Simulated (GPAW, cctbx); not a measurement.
# K2Te: what bonding does to one electron reflection, worked out

K2Te, Fm-3m (no. 225), a = 8.2302 Å, b = 8.2302 Å, c = 8.2302 Å, α = 90.00°, β = 90.00°, γ = 90.00°.

```csv
atom,mult.,x,y,z
Te1,4,0,0,0
K1,8,1/4,3/4,3/4
```

The structure was built from the fluorite structure type, with a starting volume within about 10 % of a database entry's, and then relaxed; it need not be the stable form.

A DFT run (GPAW, PBE, 450 eV, 5×5×5 k-points, Fermi–Dirac width 0.1 eV) gives the static X-ray structure factor of 111 as 193.119 e for the conventional cell; superposed free atoms give 191.429 e. **Problem.** Find the Fourier component V of the crystal potential and the two-beam extinction distance at 300 kV in both cases.

## 1. Geometry

The cell volume is Ω = 557.48 Å³ and d(111) = 4.7517 Å, so g = 1/d = 0.2105 Å⁻¹.

## 2. The nuclei

Electrons feel nuclei as well as electrons, so the nuclear charges are summed with the same phases.

Phase sums Σ exp(2πi h·x), turned so that the total is real and positive: Te +4.000, K 0.000. Then F_Z = 52 × (+4.000) + 19 × (0.000) = 208.00 e. The electron term has the same sign for this reflection.

## 3. Mott–Bethe

Poisson's equation, term by term, gives V = (e/4πε₀)(F_Z − F)/(πΩg²), with e/4πε₀ = 14.3996 V Å.

The prefactor is 14.3996 × 4.7517²/(π × 557.48) = 0.18564 V per electron. Free atoms: (208.00 − 191.429) × 0.18564 = 3.076 V. Crystal: (208.00 − 193.119) × 0.18564 = 2.762 V. F changes by +0.88 % and V by -10.2 %: the same 1.69 e is measured against F_Z − F = 16.6 e in place of F = 191.4 e.

## 4. Extinction distance

In the two-beam case ξ = 1/(λU) with U = 2γm₀eV/h², that is ξ = 150.41 V Å²/(γλV).

At 300 kV, λ = 0.01969 Å and γ = 1.5871. Free atoms: ξ = 1565 Å. Crystal: ξ = 1743 Å. The thickness fringes go as sin²(πt/ξ), so the two patterns slip by a quarter of a period when t|1/ξ₁ − 1/ξ₀| = 1/4, at t ≈ 384 nm. Thermal motion, absorption and many-beam coupling, left out here, change a real pattern.

## 5. Answer

V(111) is 2.76 V against 3.08 V, and ξ is 1743 against 1565 Å. Limits: static atoms, two beams.

Run times and hardware (K2Te), all on 1 thread of Intel Xeon at 2.80GHz (Skylake/Cascade Lake), shared host:

| program | run | level | atoms | k-mesh | cutoff | wall time |
| --- | --- | --- | --- | --- | --- | --- |
| GPAW | relaxation | PBE | 3 | 4×4×4 | 570 eV | 85 s |
| GPAW | SCF and density | PBE | 3 | 5×5×5 | 450 eV | 24 s |
| cctbx | structure factors | – | – | – | – | 0.57 s |

Each time is that of one step. Some steps read the files of earlier runs, which need not all be listed here.

[Outputs are excerpts: Python notices, other lines and further rows are left out; steps that failed or that the build refused (PBEsol, TPSS) are not shown.]

[Logs are printed without paths, hosts, clocks, repeated set-up lines and the standing remarks that a program may print on its own settings, such as how far it seeks lower states.]
